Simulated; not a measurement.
# A thicker film of RbBr (001) from two thinner ones

In a field along its normal an insulating film takes a dipole p. Written as a length, p/(ε₀AE), it should grow by 1 − 1/ε for each ångström added.

**Method.** Plane waves with PAW datasets (the program's set soft_2), PBE; rocksalt films relaxed at a bulk in-plane lattice constant near the measured one, then held in weak fields of both signs with a dipole correction (A is the cell's area, E the outer field).

| run | distance between the outer atoms (Å) | p/(ε₀AE) (Å) |
| --- | --- | --- |
| 3 units | 7.053 | 6.463 |
| 5 units | 14.115 | 10.677 |
| 8 units | 24.706 | ? |

Q: Estimate the withheld value from the rows shown.

Two rows fix a line: slope = (10.677 − 6.463) / (14.115 − 7.053) = 0.5967, intercept 2.2545. That slope means ε = 1/(1 − 0.5967) = 2.48. At 24.706 it gives 0.5967 × 24.706 + 2.2545 = 16.997 Å, beyond the rows fitted. Rounding of the rows alone allows about ±0.003 Å there; two rows can't show whether the line holds.

The run itself gives 17.001 Å: a miss of +0.004 Å, or 0.0 % of the value. The length is met to within 1 %, though ε is more sensitive than the length: the two thickest films give ε = 2.48.

**Limits.** This is the electronic response alone. A unit is one step of the cut along the normal (a plane, a pair of planes or a cell), and the layers relax along it, away from their bulk spacing where the functional's lattice constant differs from the one held.

Wall times in the study that this comes from, which may hold more runs than are used here (RbBr), all on 8 threads of Arm Neoverse N1, shared host:

| run | level | atoms | k-mesh | cutoff | runs | wall time |
| --- | --- | --- | --- | --- | --- | --- |
| relaxation of atoms | PBE | 6 | 6×6×1 | 420 eV | 3 | 14 to 15 s each |
| SCF | PBE | 6 | 6×6×1 | 420 eV | 3 | 5.6 to 6.1 s each |
| relaxation of atoms | PBE | 10 | 6×6×1 | 420 eV | 3 | 25 to 31 s each |
| SCF | PBE | 10 | 6×6×1 | 420 eV | 3 | 12 to 14 s each |
| relaxation of atoms | PBE | 16 | 6×6×1 | 420 eV | 3 | 82 s to 1.7 min each |
| SCF and DOS | PBE | 16 | 6×6×1 | 420 eV | 1 | 29 s |
| SCF | PBE | 16 | 6×6×1 | 420 eV | 2 | 33 s each |
| SCF and bands | PBE | 2 | 8×8×8 | 420 eV | 1 | 1.1 s |
| align-bands (post-processing) | PBE | 16 | – | – | 2 | 0.1 to 0.13 s each |
| SCF | HSE06 | 2 | 6×6×6 | 420 eV | 1 | 8.8 s |
